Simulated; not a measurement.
# AgF (model cell, started as wurtzite), mode at q = (0, -0.5, 0) of 43.5i cm⁻¹, pattern of space group no. 62: energy from the parent against largest atomic shift, fitted and tested on a withheld row

System: AgF (model cell, started as wurtzite), mode at q = (0, -0.5, 0) of 43.5i cm⁻¹, pattern of space group no. 62, 4 Ag and 4 F in the cell. Cell as run: a = 4.014, b = 4.709, c = 6.952 Å, angles 90.0, 90.0, 90.0°, 8 atoms. From the study “AgF (model cell, started as wurtzite): a soft mode frozen in”.

Method: DFT LDA, scalar-relativistic, plane waves, PAW. Settings shared by all rows: cutoff 420 eV, Methfessel-Paxton occupations, smearing width 0.15 eV. Each path keeps the symmetry of its pattern, so a lower phase may lie along a pattern not tried. The q mesh stands for a supercell only 8.0 Å across, so branches between the solved wavevectors are rough. The starting cell was built on a prototype and not taken from a measurement, so the phase need not exist.

Computed values, one withheld:

```
largest atomic shift (Å)  energy from the parent (meV/atom)
                       0                               0.00
                    0.04                              -0.27
                    0.08                              -1.06
                    0.14                              -2.94
                    0.22                                  ?
                    0.32                              -6.23
                    0.45                               7.47
```

Q: What energy from the parent should the row at largest atomic shift = 0.22 Å hold? Fit a suitable law to the other rows.

**Law.** Measured from the parent, where it is zero, the energy is expanded in even powers of the amplitude, as for a mode whose two signs are alike. In symbols, E = c2 u² + c4 u⁴ + c6 u⁶, with energy from the parent in meV/atom.

**Fit.** Least squares on 5 rows gives c2 = -172.302, c4 = 1145.24 and c6 = -554.066.

```
largest atomic shift (Å)  computed     fit  computed − fit
                    0.04     -0.27  -0.273           0.003
                    0.08     -1.06  -1.056          -0.004
                    0.14     -2.94  -2.941           0.001
                    0.32     -6.23  -6.230           0.000
                    0.45      7.47   7.470           0.000
```

The quadratic term is negative, so the parent is unstable along this mode; the fit's minimum lies at u = 0.283 Å, 6.74 meV/atom down.

**Prediction.** At largest atomic shift = 0.22 Å the law predicts -5.719 meV/atom. The computed value is -5.72 meV/atom, within one unit of its last digit of the prediction. The row lies between fitted rows, so this is an interpolation. The miss is of the size of the rounding of the printed values.

Wall times in the study that this comes from, which may hold more runs than are used here (LDA, AgF, cutoff 420 eV), all on 4 threads of Arm Neoverse N1, shared host:

| run | atoms | k-mesh | q-mesh | runs | wall time |
| --- | --- | --- | --- | --- | --- |
| SCF | 4 | 6×6×4 | – | 1 | 2.1 s |
| cell relaxation | 4 | 12×12×6 | – | 1 | 2.6 min |
| cell relaxation | 4 | 12×12×8 | – | 4 | 13 to 80 s each |
| SCF | 4 | 12×12×8 | – | 8 | 4.9 to 8.2 s each |
| DFPT phonons | 4 | 12×12×8 | – | 2 | 2.5 to 2.6 min each |
| DFPT phonons | 4 | 12×12×8 | 2×2×2 | 1 | 10 min |
| SCF | 8 | 8×8×6 | – | 8 | 21 to 23 s each |

[Logs are printed without paths, hosts, clocks, repeated set-up lines and the standing remarks that a program may print on its own settings, such as how far it seeks lower states.]

[Hosts, paths, dates, database ids (printed as entryN), source tags and the programs' standing remarks are cut or masked in the printed files.]
